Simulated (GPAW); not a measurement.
## Ag(110): dipole along the normal against field, fitted and tested on a withheld row

System: Ag(110), 9 Ag in the cell. Cell as run: a = 4.090, b = 2.892, c = 29.568 Å, angles 90.0, 90.0, 90.0°, 9 atoms. From the study “A 9-layer slab of Ag(110) in an electric field”.

Method: GPAW, PAW setups; slab in vacuum, relaxation; induced dipole against applied field (GPAW 26.7.0). Settings shared by all rows: cutoff 400 eV. The in-plane lattice was kept as typed, which isn't the functional's own and leaves some strain; spin-orbit coupling and temperature are left out.

Computed values, one withheld:

```
field (V/Å)  dipole along the normal (e·Å)
       -0.2                        -0.1913
       -0.1                        -0.0958
      -0.05                              ?
          0                        -0.0008
       0.05                         0.0470
        0.1                         0.0944
```

What dipole along the normal should the row at field = -0.05 V/Å hold? Fit a suitable law to the other rows.

**Law.** In a weak field the induced dipole is proportional to the field, so the points should lie on a straight line whose intercept is the permanent dipole. In symbols, p = c0 + c1 F, with dipole along the normal in e·Å.

**Fit.** Least squares on 5 rows: the means are -0.03 for F and -0.0293 for the value; the sums about the means are Sxx = 0.058 and Sxy = 0.055235. So c1 = Sxy/Sxx = 0.952328 and c0 = -0.0293 − c1 × (-0.03) = -7.3017e-4.

| field (V/Å) | computed | fit | computed − fit |
| --- | --- | --- | --- |
| -0.2 | -0.1913 | -0.19120 | -0.00010 |
| -0.1 | -0.0958 | -0.09596 | 0.00016 |
| 0 | -0.0008 | -0.00073 | -0.00007 |
| 0.05 | 0.0470 | 0.04689 | 0.00011 |
| 0.1 | 0.0944 | 0.09450 | -0.00010 |

The slope, 0.952 e Å²/V, is the response of the cell; times 14.40 eV Å it is a polarisability volume α of 13.7 Å³. Over the cell's area of 11.83 Å², 4πα/A = 14.6 Å, which in a slab model is d (1 − 1/ε).

**Prediction.** At field = -0.05 V/Å the law predicts -0.04835 e·Å. The computed value is -0.0482 e·Å, 0.00015 above the prediction (0.3 % of it). The row lies between fitted rows, so this is an interpolation. The miss is 1.3 times the rms residual of the fit, 0.00011.

Measured cost of this study's runs, whether or not they are used above (GPAW, whole script, PBE, Ag, 9 atoms, k-mesh 8×11, cutoff 400 eV): 6 runs, 15 to 35 min each, on 1 thread of Arm Neoverse V2, shared host.

[Logs are printed without paths, hosts, clocks, repeated set-up lines and the standing remarks that a program may print on its own settings, such as how far it seeks lower states.]

[Hosts, paths, dates, database ids (printed as entryN), source tags and the programs' standing remarks are cut or masked in the printed files.]
